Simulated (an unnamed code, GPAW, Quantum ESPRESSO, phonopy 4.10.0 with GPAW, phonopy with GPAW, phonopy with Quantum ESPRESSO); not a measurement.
# YAlS3 (Pm-3m): converging finite-displacement phonons, part 3 of 3

Wanted: convergence of finite-displacement phonons of YAlS3 (Pm-3m).

Quantum ESPRESSO 7.5; DFT PBE, scalar-relativistic, plane waves, JTH PAW pseudopotentials (first level; the others are named where they enter).

So far, highest optical zone-centre mode (no LO-TO term) (cm⁻¹): step 5 (force constants by phonopy, Quantum ESPRESSO PBE (own cell)) 441; step 10 (force constants by phonopy, shift 0.001 Å, PBE, phonopy 4.10.0 with GPAW) 442; step 13 (force constants by phonopy, shift 0.005 Å, PBE, phonopy 4.10.0 with GPAW) 442; step 16 (from forces to phonons, shift 0.05 Å, PBE, phonopy 4.10.0 with GPAW) 444; step 19 (force constants by phonopy, shift 0.1 Å, PBE, phonopy 4.10.0 with GPAW) 449.

The structure was built from a prototype and need not be the compound's stable phase.

### 21. Forces on displaced atoms, shift 0.2 Å

Level of this step: DFT PBE, scalar-relativistic, plane waves, GPAW PAW setups (GPAW).

Input file forces.py:

```python
import os
import numpy as np
from ase.io import read, write
from gpaw import GPAW, PW, FermiDirac
from glob import glob
from ase.parallel import parprint, world

def calculator(label):
    return GPAW(mode=PW(500), xc='PBE', kpts={'size': (8, 8, 8), 'gamma': True}, occupations=FermiDirac(0.1),
                convergence={'forces': 1e-4, 'density': 1e-7}, maxiter=200, txt=label + '.txt')

forces = []
for name in sorted(glob('POSCAR-*')):
    atoms = read(name, format='vasp')
    atoms.calc = calculator(name.replace('POSCAR', 'disp'))
    forces.append(atoms.get_forces())
    parprint(name, 'energy', round(atoms.get_potential_energy(), 6), 'eV  largest force', round(float(abs(forces[-1]).max()), 5), 'eV/A', flush=True)
if world.rank == 0:
    np.save('forces.npy', np.array(forces))
```

Input file POSCAR:

```
Y  Al S 
 1.0000000000000000
     4.6245178999999998    0.0000000000000000    0.0000000000000000
     0.0000000000000000    4.6245178999999998    0.0000000000000000
     0.0000000000000000    0.0000000000000000    4.6245178999999998
 Y   Al  S  
   1   1   3
Direct
  0.0000000000000000  0.0000000000000000  0.0000000000000000
  0.5000000000000000  0.5000000000000000  0.5000000000000000
  0.5000000000000000  0.5000000000000000  0.0000000000000000
  0.5000000000000000  0.0000000000000000  0.5000000000000000
  0.0000000000000000  0.5000000000000000  0.5000000000000000
```

Input file displace.py:

```python
import phonopy
from phonopy.interface.calculator import read_crystal_structure, write_supercells_with_displacements

cell, info = read_crystal_structure('POSCAR', interface_mode='vasp')
ph = phonopy.Phonopy(cell, supercell_matrix=[1, 1, 1], primitive_matrix='P')
ph.generate_displacements(distance=0.2)
write_supercells_with_displacements('vasp', ph.supercell, ph.supercells_with_displacements)
ph.save('phonopy_disp.yaml')
print(len(ph.supercells_with_displacements), 'displaced supercells of', len(ph.supercell), 'atoms')
```

On the command line:

```sh
$ python displace.py
$ mpirun -n 4 gpaw python forces.py
```

Output:

```text
POSCAR-001 energy -26.191709 eV  largest force 0.60839 eV/A
POSCAR-002 energy -25.954674 eV  largest force 2.28689 eV/A
POSCAR-003 energy -25.999109 eV  largest force 2.16721 eV/A
```

The largest force components lie between 0.61 and 2.3 eV/Å.

### 22. Force constants by phonopy, shift 0.2 Å

Input file phonons.py:

```python
import numpy as np
import phonopy

ph = phonopy.load('phonopy_disp.yaml', produce_fc=False, is_nac=False)
f = np.load('forces.npy')
ph.forces = f - f.mean(axis=1, keepdims=True)
ph.produce_force_constants()
ph.symmetrize_force_constants()
ph.run_qpoints([[0, 0, 0]])
print('THz', np.round(ph.qpoints.frequencies[0], 3))
ph.set_irreps([0, 0, 0], degeneracy_tolerance=0.05)
ph.show_irreps()
```

On the command line:

```sh
$ python phonons.py
```

Output:

```text
THz [-4.872 -4.872 -4.872 -4.596 -4.596 -4.596  0.     0.     0.     3.666
  3.666  3.666 14.057 14.057 14.057]

-------------------------------
  Irreducible representations
-------------------------------
q-point: [0. 0. 0.]
Point group: m-3m
Point group at q-point: m-3m

Original rotation matrices:

     1         2         3         4         5         6
 --------  --------  --------  --------  --------  --------
  1  0  0  -1  0  0   0 -1  0   0  1  0  -1  0  0   1  0  0
  0  1  0   0 -1  0   1  0  0  -1  0  0   0 -1  0   0  1  0
  0  0  1   0  0 -1   0  0  1   0  0 -1   0  0  1   0  0 -1

     7         8         9        10        11        12
 --------  --------  --------  --------  --------  --------
[...]
13        14        15        16        17        18
 --------  --------  --------  --------  --------  --------
[...]
37        38        39        40        41        42
[...]
43        44        45        46        47        48
[...]
Transformation matrix:

 1.000  0.000  0.000
 0.000  1.000  0.000
[...]
C2        sgd       C3        S6        C4        S4
[...]
C3        S6        C2        sgd       C3        S6
[...]
C4        S4        C3        S6        C4        S4
[...]
C3        S6        C2        sgd       C3        S6
 --------  --------  --------  --------  --------  --------
[...]
C2        sgd       C3        S6        C4        S4
 --------  --------  --------  --------  --------  --------
[...]
0  0 -1   0  0  1   0  0 -1   0  0  1   0  0 -1   0  0  1
  0 -1  0   0  1  0  -1  0  0   1  0  0   0  1  0   0 -1  0

Character table:

  1 (  -4.872): T2u
    ( 3,   0.0) ( 3, 180.0) ( 1, 180.0) ( 1,   0.0) ( 1, 180.0) ( 1,   0.0)
    ( 1, 180.0) ( 1,   0.0) ( 1, 180.0) ( 1,   0.0) ( 1,   0.0) ( 1, 180.0)
    ( 1, 180.0) ( 1,   0.0) ( 1,   0.0) ( 1, 180.0) ( 0,   0.0) ( 0,   0.0)
[...]
4 (  -4.596): T1u
[...]
7 (  -0.000): T1u
[...]
10 (   3.666): T1u
[...]
13 (  14.057): T1u
[...]
( 0,   0.0) ( 0,   0.0) ( 1, 180.0) ( 1,   0.0) ( 0,   0.0) ( 0,   0.0)
    ( 1, 180.0) ( 1,   0.0) ( 0,   0.0) ( 0,   0.0) ( 1,   0.0) ( 1, 180.0)
```

The highest optical mode goes from 441 cm⁻¹ in the first run to 469 cm⁻¹ in the same cell.

### 23. The two compared: Quantum ESPRESSO PBE JTH PAW 40 (own cell) and GPAW PBE 500, shift 0.2 A

Worked out from the results:

* root-mean-square difference: 14.97 cm⁻¹
* largest difference: 28.02 cm⁻¹

Optical modes, paired by symmetry label. Frequencies side by side, by row:

```csv
q (reciprocal lattice),mode,Quantum ESPRESSO PBE JTH PAW 40 (own cell) (cm⁻¹),"GPAW PBE 500, shift 0.2 A (cm⁻¹)"
0 0 0,1,-160.9,-162.5
0 0 0,2,-160.9,-162.5
0 0 0,3,-160.9,-162.5
0 0 0,4,-158.3,-153.3
0 0 0,5,-158.3,-153.3
0 0 0,6,-158.3,-153.3
0 0 0,10,113.1,122.3
0 0 0,11,113.1,122.3
0 0 0,12,113.1,122.3
0 0 0,13,440.9,468.9
0 0 0,14,440.9,468.9
0 0 0,15,440.9,468.9
```

The largest difference on the solved modes is 28.0 cm⁻¹, 6.4 % of the first level's highest frequency, on a mode that goes from 441 to 469 cm⁻¹.

### 24. All levels side by side

Results are set side by side.

Optical modes at the zone centre, no LO-TO term. Levels:

```csv
level,volume (Å³/atom),highest (cm⁻¹),median (cm⁻¹),lowest optical (cm⁻¹),imaginary modes
Quantum ESPRESSO PBE JTH PAW 40 (own cell),19.78,440.9,-22.6,-160.9,6
"GPAW PBE 500, shift 0.02 A",19.78,442.6,-24.4,-163.5,6
"GPAW PBE 500, shift 0.001 A",19.78,442.3,-24.5,-163.5,6
"GPAW PBE 500, shift 0.005 A",19.78,442.3,-24.5,-163.5,6
"GPAW PBE 500, shift 0.05 A",19.78,444,-23.9,-163.5,6
"GPAW PBE 500, shift 0.1 A",19.78,448.9,-22.2,-163.3,6
"GPAW PBE 500, shift 0.2 A",19.78,468.9,-15.5,-162.5,6
```

The highest mode spans 440.9 to 468.9 cm⁻¹ over the rows.

### 25. What came out

```json
{"space group after relaxation": "Pm-3m", "highest and lowest optical mode, Quantum ESPRESSO PBE JTH PAW 40 (own cell)": "441 and -161 cm⁻¹", "highest and lowest optical mode, GPAW PBE 500, shift 0.02 A": "443 and -164 cm⁻¹", "highest and lowest optical mode, GPAW PBE 500, shift 0.001 A": "442 and -164 cm⁻¹", "highest and lowest optical mode, GPAW PBE 500, shift 0.005 A": "442 and -164 cm⁻¹", "highest and lowest optical mode, GPAW PBE 500, shift 0.05 A": "444 and -164 cm⁻¹", "highest and lowest optical mode, GPAW PBE 500, shift 0.1 A": "449 and -163 cm⁻¹", "highest and lowest optical mode, GPAW PBE 500, shift 0.2 A": "469 and -162 cm⁻¹", "highest optical zone-centre mode (no LO-TO term) (first level)": "440.9 cm⁻¹"}
```

What this shows: Beside shift 0.02 A, shift 0.001 A, shift 0.005 A and shift 0.05 A hold all modes within the tolerance of 4 cm⁻¹, while shift 0.2 A moves one by 26.3 cm⁻¹. Against the plane-wave reference shift 0.02 A misses by 0.46 % of its highest frequency (root mean square), an offset that the series doesn't resolve (program, basis, potentials). With Quantum ESPRESSO PBE the optical modes of YAlS3 at the zone centre run from 161i to 441 cm⁻¹, so the structure is a saddle point at this level. Every level has imaginary modes at the zone centre, so this structure is a saddle point. All members share one cell. Only the limit of small shifts gives harmonic frequencies; anharmonic terms grow as the square of the shift, soonest in soft modes. Linewidths and thermal expansion are left out. In a metal the frequencies hang on the k mesh and the smearing, most of all near Kohn anomalies. The structure is a hypothetical one, built on a prototype. The electrons are smeared by 0.1 eV in the forces, which acts like an electron temperature; in a metal or semimetal, modes can move by several per cent with it and with the k mesh.

[Host names and launcher messages were left out of these logs when they were recorded.]

[Logs are printed without paths, hosts, clocks, repeated set-up lines and the standing remarks that a program may print on its own settings, such as how far it seeks lower states.]

[Hosts, paths, dates, database ids (printed as entryN), source tags and the programs' standing remarks are cut or masked in the printed files.]
